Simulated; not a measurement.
# The gap of C3N4 (graphitic carbon nitride, triazine, flat): a ladder of methods and an error budget, part 3 of 3

The study climbs from cheap functionals to G0W0 on C3N4 (graphitic carbon nitride, triazine, flat) and then asks what each convergence step is worth.

Density functionals, hybrids, G0W0, plane waves, PAW. Known limits of the many-body steps: not at the basis limit; coarse mesh for a sheet.

So far. Step 9 (G0W0, 3×3×1 mesh, 546 empty bands, screening to 65 eV …): Against the run with 3×3×1 mesh, 254 empty bands, screening to 39 eV, PAW set soft_1 files, the gap moves by −0.18 eV. Step 10 (G0W0, 3×3×1 mesh, 1004 empty bands, screening to 97.5 …): Against the run with 3×3×1 mesh, 546 empty bands, screening to 65 eV, PAW set soft_1 files, the gap moves by −0.03 eV.

In doubt: masses and optical values from hybrid runs of this build are listed as unsure (step 11), which bears on the screening that GW takes from such a start.

## 11. G0W0@HSE06, 3×3×1 mesh, 254 empty bands, screening to 39 eV, PAW set soft_1 files

One-shot GW remembers its start. Another functional's orbitals and levels show by how much. Bands and cutoff differ from the step before, so it is read against an earlier run that matches them.

This step: G0W0 on HSE06, plane waves, PAW; PAW set soft_1.

The input, input.yaml:

```yaml
crystal:
  lattice:
    - [4.7816677628, 0.0, 0.0]
    - [-2.3908338814, 4.141045755, 0.0]
    - [0.0, 0.0, 23.2]
  atoms:
    - { symbol: C, position: [0.1865246384, 0.8432623192, 0.5] }
    - { symbol: C, position: [0.6567376808, 0.3134753616, 0.5] }
    - { symbol: C, position: [0.6567376808, 0.8432623192, 0.5] }
    - { symbol: "N", position: [0.3368037031, 0.1631962969, 0.5] }
    - { symbol: "N", position: [0.3368037031, 0.6736074062, 0.5] }
    - { symbol: "N", position: [0.8263925938, 0.1631962969, 0.5] }
    - { symbol: "N", position: [0.8333333333, 0.6666666667, 0.5] }
  periodic: [true, true, false]
kpoints:
  mp_grid: { grid: [3, 3, 1] }
hamiltonian:
  xc: hse06
  pseudopotentials: { kind: paw, paw: { folder: soft_1 } }
scf:
  occupations: { method: fixed }
gw:
  n_empty_bands: 254
  ecut_chi: 39.0
  qp_bands: [v2, c2]
  qp_kpoints: band_edges
  screening: { model: contour_deformation }
```

Run with:

```sh
> dft run input.yaml --threads 4 --pin off --max-ram 17510MiB --backend cpu --events-out ev --progress --plain --runs-dir out
```

Numbers of over 12 decimals in the logs are rounded to 6 here.

What it wrote:

```text
[...]
Crystal: 7 atoms, lattice volume = 459.386 Å³
Basis set: ecut = 420 eV, 8879 PW (Γ)
Bands: 23, of which v1, the nominal top of the filled ones, is band 16 counted from 1 (15 counted from 0)
Symmetry: 12 space group operations
[...]
k-points: 3 of 9 (time reversal used)
[...]
1    17     -1.8044   -10.4574    -2.7110   -15.1581  0.8216     0.2515     0.1852  root
     1    18     -0.7484    -9.9423    -2.9746   -14.8563  0.8150     1.2675     1.1909  root
     2    15     -6.8871   -20.1399     2.0647   -17.9867  0.8150    -6.9756    -6.9755  root
     2    16     -6.8305   -23.9239     3.8430   -19.8892  0.7867    -7.0228    -7.0222  root
     2    17     -2.0106   -10.0118    -2.6584   -14.6377  0.8255     0.0164    -0.0432  root
     2    18      0.8039   -10.4080    -3.5687   -15.9171  0.7847     2.8967     2.7442  root ?
[key lines of the parts left out:]
Free energy (F): -2285.567537 eV
Fermi energy:    -5.685202 eV
```

Wall time 2.6 min (4 threads of Arm Neoverse V1, shared host); peak memory 2.2 GiB.

Numbers from this step:

| Property | Result |
| --- | --- |
| bands summed | 270 |
| plane waves in the screening matrix | 269 |
| G0W0 gap on the mesh | 5.247 eV |
| k of the valence top | 0, 0, 0 |
| k of the conduction bottom | 0, 0, 0 |
| starting gap on the mesh | 3.239 eV |
| least direct G0W0 gap on the computed points | 5.247 eV |

Against the run with 3×3×1 mesh, 254 empty bands, screening to 39 eV, PAW set soft_1 files on PBE, the gap moves by +0.86 eV, while the start moved by +1.60 eV.

## 12. G0W0@PBE, 6×6×1 mesh, 254 empty bands, screening to 39 eV, PAW set soft_1 files

A second mesh at equal bands and cutoff isolates the sampling error.

This step: G0W0 on PBE, plane waves, PAW; PAW set soft_1.

Edit input.yaml of step 11 so:

```diff
@@ -15,5 +15,5 @@
 kpoints:
-  mp_grid: { grid: [3, 3, 1] }
+  mp_grid: { grid: [6, 6, 1] }
 hamiltonian:
-  xc: hse06
+  xc: pbe
   pseudopotentials: { kind: paw, paw: { folder: soft_1 } }
```

What it wrote:

```text
[...]
Crystal: 7 atoms, lattice volume = 459.386 Å³
Basis set: ecut = 420 eV, 8879 PW (Γ)
Bands: 23, of which v1, the nominal top of the filled ones, is band 16 counted from 1 (15 counted from 0)
Symmetry: 12 space group operations
[...]
k-points: 7 of 36 (time reversal used)
[...]
4    18     -1.5147   -10.5203    -3.4865   -16.1171  0.7686     0.7832     0.5955  root ?
     6    15     -6.2083   -20.0748     2.2167   -17.5016  0.7725    -6.5673    -6.5647  root
     6    16     -5.5847   -23.7875     4.3434   -18.6324  0.7402    -6.4185    -6.3963  root
     6    17     -2.4981   -10.4341    -3.0048   -15.5511  0.7850    -0.2624    -0.3859  root ?
     6    18      0.0335   -10.7247    -4.0285   -17.2090  0.7201     2.4228     2.4894  root
[key lines of the parts left out:]
SCF converged after 9 iterations
Free energy (F): -2286.260178 eV
Fermi energy:    -4.516013 eV
```

The job ended after 1.8 min (4 threads; peak memory 2.7 GiB).

Numbers from this step:

- bands summed: 270
- plane waves in the screening matrix: 269
- G0W0 gap on the mesh: 4.385 eV
- k of the valence top: 0, 0, 0
- k of the conduction bottom: 0, 0, 0
- starting gap on the mesh: 1.639 eV
- least direct G0W0 gap on the computed points: 4.385 eV

Against the run with 3×3×1 mesh, 254 empty bands, screening to 39 eV, PAW set soft_1 files, the gap moves by +0.001 eV.

## 13. The ladder

Times are wall times on 4 threads of Arm Neoverse V1, shared host. The host was busy with other work, so they are no guide to cost. G0W0 rows are gaps on the mesh, lowered by the amount that the mesh misses the start's edges, a rough step that assumes the same correction there.

```
                            level  gap (eV)  least direct gap (eV)     time
                              PBE      1.64                   1.64      6 s
                           r2SCAN      2.05                   2.05    9.1 s
                            HSE06      3.24                   3.24     42 s
                             PBE0      4.01                   4.01     39 s
        G0W0@PBE (89 empty bands)      4.99                      -    8.6 s
       G0W0@PBE (254 empty bands)      4.38                      -     31 s
       G0W0@PBE (546 empty bands)      4.21                      -  1.8 min
      G0W0@PBE (1004 empty bands)      4.18                      -  6.2 min
     G0W0@HSE06 (254 empty bands)      5.25                      -  2.6 min
G0W0@PBE (254 empty bands, 6×6×1)      4.38                      -  1.8 min
```

## 14. Adding up the best estimate

```
                                                                   term      eV  running total (eV)
                                             G0W0 on the mesh, top rung   4.178               4.178
to the limit, by a line in one over the bands through the two top rungs  −0.037               4.141
                                      shift on 6×6×1 less that on 3×3×1  +0.001               4.142
```

Changes that are not added in, each against a run with equal bands and cutoff:

```
     change     eV
start HSE06  +0.86
```

## 15. Summary of results

```json
{
  "PBE gap": "1.64 eV, direct",
  "HSE06": "3.24 eV",
  "PBE0": "4.01 eV",
  "G0W0, top rung on the mesh": "4.18 eV",
  "best estimate, G0W0@PBE": "4.14 eV",
  "GW settings of the top rung": "3×3×1 mesh, 1004 empty bands, screening to 97.5 eV, PAW set soft_1 files",
  "known limits": "one-shot GW, static lattice; coarse mesh for a sheet"
}
```

**Reading.** The best estimate for G0W0@PBE is 4.14 eV, direct on the mesh, against 1.64 eV at the start. The pair of rungs below gives a limit −0.10 eV away. Of the changes left open the largest, +0.86 eV, comes from starting at HSE06. Among the functionals PBE0 comes nearest: −0.13 eV from the estimate. All runs took 15 min, 88 % of it in G0W0. The mesh in the plane is coarse for a sheet; gap and any exciton binding can still move on denser ones.

[Paths, hosts, dates, memory and timing lines, banners, echoed tables and standing remarks are left out of the program output.]

[Logs are printed without paths, hosts, clocks, repeated set-up lines and the standing remarks that a program may print on its own settings, such as how far it seeks lower states.]

[Runs of the session that timed out or met a known fault of the program may be left out.]

[Cells called generated may have been cut or substituted from an entry of the Crystallography Open Database or the Materials Project.]

[Hosts, paths, dates, database ids (printed as entryN), source tags and the programs' standing remarks are cut or masked in the printed files.]
